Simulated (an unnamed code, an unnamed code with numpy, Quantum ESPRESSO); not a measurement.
# BeCdO2 (invented, CuAu-ordered zincblende type): band edges in two programs, part 5 of 6

Wanted: the same band-edge quantities of BeCdO2 (invented, CuAu-ordered zincblende type) from two programs at one cell.

Quantum ESPRESSO 7.5 and the unnamed code; DFT PBE, scalar-relativistic, plane waves, GBRV ultrasoft pseudopotentials (the session's first sound run).

So far. Step 6 (Deformation potentials, Quantum ESPRESSO): One per cent more volume, by uniform scaling, moves the gap of 0.90 eV by -18 meV. Step 7 (Zone-centre phonons and dielectric response, Quantum …): The three lowest modes stand at up to 18 cm⁻¹ in size, where pure translations would give zero.

### Step 8. Modes, infrared intensities and the static constant, Quantum ESPRESSO

The dynamical matrix is diagonalised with the sum rule, and the modes' dipoles give the ionic part of the static constant.

Input file dynmat.in:

```
 &input
    fildyn='g.dyn',
    asr='simple',
    fileig='dynmat.eig',
    lperm=.true.,
 /
```

Started as:

```bash
$ dynmat.x -in dynmat.in > dynmat.out
```

Numbers of over 12 decimals in the logs are rounded to 6 here.

What it wrote:

```text
[banner, memory and clock lines left out]
Program DYNMAT v.7.5

     Reading Dynamical Matrix from file g.dyn
     ...Force constants read
     ...epsilon and Z* read
     A direction for q was not specified:TO-LO splitting will be absent

     Polarizability (A^3 units)
     multiply by 0.403293 for Clausius-Mossotti correction
        15.874943    0.000000    0.000000
        -0.000000   15.874943    0.000000
         0.000000    0.000000   15.157035

     IR activities are in (D/A)^2/amu units

# mode   [cm-1]    [THz]      IR
    1     -0.00   -0.0000    0.0000
    2     -0.00   -0.0000    0.0000
    3      0.00    0.0000    0.0000
    4    157.21    4.7130    2.8206
    5    157.21    4.7130    2.8206
    6    383.61   11.5004    6.7812
    7    432.20   12.9570    0.3113
    8    432.20   12.9570    0.3113
    9    491.86   14.7456   21.3720
   10    491.86   14.7456   21.3720
   11    568.70   17.0492    0.0000
   12    680.17   20.3911   16.8599

Electronic dielectric permittivity tensor (relative, adimensional)
         5.506702    0.000000    0.000000
        -0.000000    5.506702    0.000000
         0.000000    0.000000    5.302896

 ... with zone-center polar mode contributions
        15.342432   -0.000000   -0.000000
        -0.000000   15.342432   -0.000000
        -0.000000   -0.000000    9.279125

0 [cm-1]
 (  0.034464   0.000000     0.010743   0.000000    -0.000000   0.000000   )
 ( -0.044810   0.000000    -0.013968   0.000000    -0.000000   0.000000   )
 (  0.805214   0.000000    -0.158905   0.000000     0.000000   0.000000   )
 ( -0.509779   0.000000     0.250997   0.000000    -0.000000   0.000000   )
     freq (    8) =      12.956998 [THz] =     432.198940 [cm-1]
 ( -0.010743   0.000000     0.034464   0.000000     0.000000   0.000000   )
 (  0.013968   0.000000    -0.044810   0.000000     0.000000   0.000000   )
 ( -0.250997   0.000000    -0.509779   0.000000    -0.000000   0.000000   )
 (  0.158905   0.000000     0.805214   0.000000    -0.000000   0.000000   )
     freq (    9) =      14.745558 [THz] =     491.858855 [cm-1]
 ( -0.396022   0.000000     0.829938   0.000000    -0.000000   0.000000   )
 ( -0.001775   0.000000     0.003720   0.000000    -0.000000   0.000000   )
 (  0.096736   0.000000    -0.290908   0.000000    -0.000000   0.000000   )
 (  0.138813   0.000000    -0.202729   0.000000     0.000000   0.000000   )
     freq (   10) =      14.745558 [THz] =     491.858855 [cm-1]
 ( -0.829938   0.000000    -0.396022   0.000000     0.000000   0.000000   )
 ( -0.003720   0.000000    -0.001775   0.000000     0.000000   0.000000   )
 (  0.202729   0.000000     0.138813   0.000000    -0.000000   0.000000   )
 (  0.290908   0.000000     0.096736   0.000000     0.000000   0.000000   )
     freq (   11) =      17.049225 [THz] =     568.700927 [cm-1]
 (  0.000000   0.000000    -0.000000   0.000000    -0.000000   0.000000   )
 ( -0.000000   0.000000    -0.000000   0.000000     0.000000   0.000000   )
 (  0.000000   0.000000     0.000000   0.000000    -0.707107   0.000000   )
 ( -0.000000   0.000000     0.000000   0.000000     0.707107   0.000000   )
     freq (   12) =      20.391053 [THz] =     680.172306 [cm-1]
 ( -0.000000   0.000000    -0.000000   0.000000    -0.960353   0.000000   )
 (  0.000000   0.000000    -0.000000   0.000000     0.021039   0.000000   )
 ( -0.000000   0.000000    -0.000000   0.000000     0.196569   0.000000   )
 (  0.000000   0.000000     0.000000   0.000000     0.196569   0.000000   )
 **************************************************************************
```

Unit eigenvectors of the mass-weighted matrix after the sum rule; no LO-TO term. The modes at Γ (shares of kinetic energy by element, %):

```
mode  frequency (cm⁻¹)         symmetry  Be %  Cd %  O %
   1               0.0  B_2 X_3 W_2 I+R     6    73   21
   2               0.0    E X_5 W_3 I+R     6    73   21
   3               0.0    E X_5 W_3 I+R     6    73   21
   4             157.2    E X_5 W_3 I+R    19    25   56
   5             157.2    E X_5 W_3 I+R    19    25   56
   6             383.6  B_2 X_3 W_2 I+R     8    26   66
   7             432.2    E X_5 W_3 I+R     0     2   98
   8             432.2    E X_5 W_3 I+R     0     2   98
   9             491.9    E X_5 W_3 I+R    76     0   24
  10             491.9    E X_5 W_3 I+R    76     0   24
  11             568.7    A_1 X_1 W_1 R     0     0  100
  12             680.2  B_2 X_3 W_2 I+R    87     1   13
```

Displacements in mode 4 (157.2 cm⁻¹), the largest set to 1:
```
Be1  0.86 -0.41  0.00
Cd2 -0.28  0.14  0.00
O3   0.50 -0.48  0.00
O4   1.00 -0.24  0.00
```

Displacements in mode 11 (568.7 cm⁻¹), the largest set to 1:
```
Be1  0.00  0.00  0.00
Cd2  0.00  0.00  0.00
O3   0.00  0.00  1.00
O4   0.00  0.00 -1.00
```

Each mode apart, no LO-TO term. Lines of the infrared spectrum (strongest = 100):

```
position (cm⁻¹)  lines merged            label  IR intensity, relative
            157             2    E X_5 W_3 I+R                      13
            384             1  B_2 X_3 W_2 I+R                      16
            432             2    E X_5 W_3 I+R                     1.5
            492             2    E X_5 W_3 I+R                     100
            569             1    A_1 X_1 W_1 R                     0.0
            680             1  B_2 X_3 W_2 I+R                      39
```

ε₀ (ions relaxed, fixed cell):

```
15.34  0.00  0.00
 0.00 15.34  0.00
 0.00  0.00  9.28
```

The highest mode in this list at Γ, 680.2 cm⁻¹, is mostly motion of Be (87 % of the kinetic energy). The strongest infrared line lies at 492 cm⁻¹ (E X_5 W_3 I+R), followed by 680 (B_2 X_3 W_2 I+R) and 384 (B_2 X_3 W_2 I+R).

### Step 9. Bands over the whole zone, the unnamed code

This step: DFT PBE, scalar-relativistic, plane waves, PAW; PAW set soft_1 (unnamed code).

Input file input.yaml:

```yaml
crystal:
  lattice:
    - [3.014934969, 0.0, 0.0]
    - [0.0, 3.014934969, 0.0]
    - [0.0, 0.0, 4.869757661]
  atoms:
    - { symbol: Be, position: [0.0, 0.0, 0.0] }
    - { symbol: Cd, position: [0.5, 0.5, 0.5] }
    - { symbol: O, position: [0.0, 0.5, 0.1721098473] }
    - { symbol: O, position: [0.5, 0.0, 0.8278901527] }
kpoints:
  mp_grid: { grid: [8, 8, 6] }
  band_path:
    path:
      - [[0.0, 0.0, 0.0], [0.0, 0.5, 0.0], [0.5, 0.5, 0.0], [0.0, 0.0, 0.0], [0.0, 0.0, 0.5], [0.0, 0.5, 0.5], [0.5, 0.5, 0.5], [0.0, 0.0, 0.5]]
      - [[0.0, 0.5, 0.0], [0.0, 0.5, 0.5]]
      - [[0.5, 0.5, 0.0], [0.5, 0.5, 0.5]]
    npoints: 8
hamiltonian:
  xc: pbe
  pseudopotentials: { kind: paw, paw: { folder: soft_1 } }
scf:
  occupations: { method: gaussian, width: 0.01 }
  n_extra_bands: 10
output:
  eigenvalues: true
  boltztrap: { nscf_kmesh: [18, 18, 10] }
checkpoint:
  read: start.run
  write: ck
  compress: false
  write_wavefunctions: false
  write_every: 100000
```

Started as:

```bash
$ dft run input.yaml --threads 4 --pin off --max-ram 9216MiB --backend cpu --events-out ev --progress --plain --runs-dir out
```

What it wrote:

```text
Warning: checkpoint.read: basis.xc_grid differs: saved 2, current 1 (points along each axis for each point of the dense box; where the key is left out runs that use forces, runs that use the stress, dielectric runs by a finite field, finite-displacement phonons, runs of phonons.displacement_patterns under a GGA or a meta-GGA, phonons by method: dfpt, dielectric runs by the response, runs on support functions, runs on [...]
[...]
--- Band table (eV; the first three rows and the last of 60) ---
  k-point 0: bands = [... 13 lower, 6.1916, 7.4444, 9.0243, 9.0243, 9.9408, 15.3872, 19.9462, 22.2213, ... 6 higher]
  k-point 1: bands = [... 13 lower, 6.2893, 7.1345, 8.9274, 8.9274, 10.4715, 15.3018, 19.1850, 22.0404, ... 6 higher]
  k-point 2: bands = [... 13 lower, 6.5058, 6.6557, 8.7119, 8.7119, 11.5145, 15.0503, 17.9127, 22.0459, ... 6 higher]
  k-point 59: bands = [... 13 lower, 6.2145, 6.4198, 6.4198, 7.4442, 15.9813, 15.9813, 17.8541, 19.0271, ... 6 higher]
[key lines of the parts left out:]
SCF converged after 7 iterations
Free energy (F): -9483.825989 eV
Fermi energy:    9.482575 eV
```

The job ended after 7.3 s (4 threads; peak memory 0.43 GiB).

Numbers from this step:

```yaml
free_energy: -9483.8260 eV
energy_per_atom: -2370.9565 eV
volume_per_atom: 11.07 Å³/atom
gap_on_the_ground_state_mesh: 0.9165 eV
direct_gap_on_the_ground_state_mesh: 0.9165 eV
```

The electronic bands at the labelled points (eV, zero at the Fermi level of the run; v1 is the highest filled band, c1 the lowest empty one):

```
    point     v4     v3     v2     v1    c1    c2
        Γ  -3.29  -2.04  -0.46  -0.46  0.46  5.91
  halfway  -2.95  -2.70  -1.27  -0.58  2.17  6.48
        X  -2.91  -2.69  -2.56  -0.76  4.22  4.77
  halfway  -3.33  -3.01  -2.45  -1.44  4.35  4.75
        M  -3.41  -2.43  -2.43  -1.98  4.69  4.69
  halfway  -3.96  -2.46  -2.04  -0.91  2.78  7.06
        Γ  -3.29  -2.04  -0.46  -0.46  0.46  5.91
  halfway  -3.09  -2.60  -0.66  -0.66  1.50  5.71
        Z  -2.85  -2.85  -0.89  -0.89  2.65  5.33
  halfway  -2.72  -2.21  -1.53  -0.78  2.75  7.00
        R  -2.59  -1.57  -1.54  -0.69  3.89  4.16
  halfway  -3.57  -2.57  -1.86  -1.02  5.04  5.15
        A  -3.27  -3.06  -3.06  -2.04  6.50  6.50
  halfway  -3.02  -2.56  -2.05  -0.62  3.25  7.40
        Z  -2.85  -2.85  -0.89  -0.89  2.65  5.33
jump to X  -2.91  -2.69  -2.56  -0.76  4.22  4.77
  halfway  -2.58  -2.17  -2.02  -0.73  4.06  4.48
        R  -2.59  -1.57  -1.54  -0.69  3.89  4.16
jump to M  -3.41  -2.43  -2.43  -1.98  4.69  4.69
  halfway  -3.41  -2.75  -2.75  -2.01  5.47  5.47
        A  -3.27  -3.06  -3.06  -2.04  6.50  6.50
```

The electronic bands as a text plot (rows in eV, shown from -5.8 to 4.2 only):

```
    4.0 |     +         +                ++        +      +++
    3.5 |                               +
    3.1 |    +           +             +            +
    2.7 |                 +       +++++              ++++
    2.3 |   +              +
    1.9 |  +                     +
    1.5 |                   +
    1.0 | +                  +  +
    0.6 |+                    ++
    0.2 |
   -0.2 |
   -0.6 |********          *******   ******        ****  ****
   -1.0 | **     *       **  *    ***      ***    *    **
   -1.5 |   *     **    *   *        ******   *       *     *
   -1.9 |**  *      ****  *****        *   **  ***  **     * ****
   -2.3 |  *  *  **********    **    **    * **    * *    *  *
   -2.7 |   *****   * ****       ********** **  ************* **
   -3.1 |****   ****          *******      *  **    *  **       *
   -3.5 |*   **   *******  ***       **     ***   **  *      ***
   -4.0 | ** **  *       ****                 ****   *          *
   -4.4 |   *  ****** *****            *    **    ***    **
   -4.8 |  ****      *     **    ****   ****  * ****   ** ******
   -5.2 |**                  ****    *      ** *    ***         *
   -5.6 |                             ******               **
         Γ     X     M         Γ   Z     R     A        Z|X R|M A
```

The path shows a direct gap of 0.92 eV (valence top at Γ, conduction bottom at Γ).

### Step 10. Effective masses, the unnamed code

input.yaml, the sections that differ from step 9:

```yaml
kpoints:
  mp_grid: { grid: [8, 8, 6] }
output:
  eigenvalues: true
  eigenstates:
    kpoints:
      - [0.0, 0.0, 0.0]
      - [0.003838734, 0.0, 0.0]
      - [0.0, 0.003838734, 0.0]
      - [0.0, 0.0, 0.006200368]
      - [0.002714395, 0.002714395, 0.0]
      - [0.002714395, -0.002714395, 0.0]
      - [0.002714395, 0.0, 0.004384322]
      - [0.002714395, 0.0, -0.004384322]
      [... 151 more points cut here ...]
# crystal, hamiltonian, scf, checkpoint: as in step 9
```

What it wrote:

```text
[...]
Crystal: 4 atoms, lattice volume = 44.265 Å³
Basis set: ecut = 420 eV, 825 PW (Γ)
Bands: 27, of which v1, the nominal top of the filled ones, is band 17 counted from 1 (16 counted from 0)
Symmetry: 8 space group operations
[...]
k-points: 60 of 384 (time reversal used)
[...]
--- Band table (eV; the first three rows and the last of 60) ---
  k-point 0: bands = [... 13 lower, 6.1916, 7.4444, 9.0243, 9.0243, 9.9408, 15.3872, 19.9462, 22.2213, ... 6 higher]
  k-point 1: bands = [... 13 lower, 6.2893, 7.1345, 8.9274, 8.9274, 10.4715, 15.3018, 19.1850, 22.0404, ... 6 higher]
  k-point 2: bands = [... 13 lower, 6.5058, 6.6557, 8.7119, 8.7119, 11.5145, 15.0503, 17.9127, 22.0459, ... 6 higher]
  k-point 59: bands = [... 13 lower, 6.2145, 6.4198, 6.4198, 7.4442, 15.9813, 15.9813, 17.8541, 19.0271, ... 6 higher]
[key lines of the parts left out:]
SCF converged after 7 iterations
Free energy (F): -9483.825989 eV
Fermi energy:    9.482575 eV
```

Wall time 4.3 s (4 threads); peak memory 0.39 GiB.

Numbers from this step:

```yaml
gap: 0.9165 eV
least_direct_gap_at_the_extrema: 0.9165 eV
```

Principal masses from central differences at 0.008 and 0.03 1/Å; none where several bands meet, where no mass tensor could be fitted or where the gap at the point is too small for a parabola. Band extrema:

```
      band             point     k1      k2    k3  valleys in the zone  degeneracy  E - E_VBM (eV)  direct gap there (eV)  m1 (m_e)  m2 (m_e)  m3 (m_e)  DOS mass of one valley (m_e)  conductivity mass (m_e)  non-parabolicity (1/eV)
conduction                 Γ      0       0     0                    1           1          0.9165                 0.9165     0.195     0.195     0.286                         0.222                    0.218                        -
   valence                 Γ      0       0     0                    1           2               0                 0.9165         -         -         -                             -                        -                        -
   valence  (0.24,0.24,-0.5)  0.241  0.2411  -0.5                    4           1         -0.1641                  3.797      1.17      4.72      4.88                             3                     2.36                        -
```

Cartesian directions of the cell. Directional masses, by row:

```
      band             point  branch from the edge  offset from the edge (eV)  m along 100 (m_e)  m along 010 (m_e)  m along 001 (m_e)  m along 110 (m_e)  m along 101 (m_e)  m along 011 (m_e)  m along 111 (m_e)
conduction                 Γ                     1                          0              0.195              0.195              0.285              0.195              0.232              0.232              0.218
   valence                 Γ                     1                          0               5.54               5.54              0.566               2.45               2.28               2.28               2.02
   valence                 Γ                     2                          0              0.158              0.158              0.566              0.163              0.247              0.247              0.214
   valence  (0.24,0.24,-0.5)                     1                          0               1.89               1.89               4.83               1.16               2.72               2.72               1.57
```

The refined gap is 0.916 eV, within a few meV of the value on the ground-state mesh.

### Step 11. Transport from the interpolated bands, the unnamed code

This step: DFT PBE, scalar-relativistic, plane waves, PAW; PAW set soft_1 (unnamed code with numpy post-processing).

Numbers from this step:

```
hole density-of-states mass at 300 K     : 4.04 m_e, all valleys
electron density-of-states mass at 300 K : 0.232 m_e, all valleys; rough where light
gap used                                 : 0.9165 eV
```

Mean of the diagonal. Seebeck coefficient against n-type doping:

```
n-type doping (cm^-3)  300 K (μV/K)  600 K (μV/K)  900 K (μV/K)
               1.0e17          -500          -594          -430
               1.0e18          -305          -400          -426
               3.0e18          -216          -308          -360
               1.0e19             -          -212          -265
               3.0e19         -74.5          -135          -182
               1.0e20         -37.5         -74.1          -108
               3.0e20         -21.3           -42         -62.8
               1.0e21         -12.2         -23.6             -
```

Mean of the diagonal. Table of Seebeck coefficient by p-type doping:

```
p-type doping (cm^-3)  300 K (μV/K)  600 K (μV/K)  900 K (μV/K)
               1.0e17           870           720          -411
               1.0e18           672           804          -161
               3.0e18           577           712           395
               1.0e19           474           609           631
               3.0e19           380           515           579
               1.0e20           280           413           481
               3.0e20           195           323           388
               1.0e21           124           233           289
```

The hot, lightly doped rows show conduction by both carriers. Its onset is set by the gap, which a semilocal level does not get right.

Settings: bands on 18×18×10 points, 2063 star functions (5 a point), sums on 99×99×60; no shift of the gap.

The thermal density-of-states mass of electrons, 0.23 mₑ, agrees with 0.22 mₑ from the curvature and the valley count.

### Step 12. Deformation potentials, the unnamed code

Numbers from this step:

| Quantity | Value |
| --- | --- |
| modulus for uniform scaling (Voigt) | 137.6 GPa |
| conduction volume potential | -2.822 eV, from the deepest semicore band |
| valence volume potential | -0.975 eV, from the deepest semicore band |
| longitudinal constants | 221, 221, 243.5 GPa, along x, y and z of the run's Cartesian frame, ions relaxed |
| effective acoustic potentials | 2.74, 2.96 eV, electrons and holes, as the scattering model takes them: the volume part, with a shear part where a uniaxial potential or b and d were obtained; below cubic symmetry the r.m.s. over the strain directions that were run, each counted once |
| bulk modulus | 132.7 GPa |
| volume deformation potential of the gap | -1.847 eV, dE_gap/dlnV |
| pressure coefficient of the gap | 11.4 meV/GPa |

[end of part 5 of 6]

[Launcher and loader lines and one remark on files are left out of these logs.]

[Logs are printed without paths, hosts, clocks, repeated set-up lines and the standing remarks that a program may print on its own settings, such as how far it seeks lower states.]

[Hosts, paths, dates, database ids (printed as entryN), source tags and the programs' standing remarks are cut or masked in the printed files.]
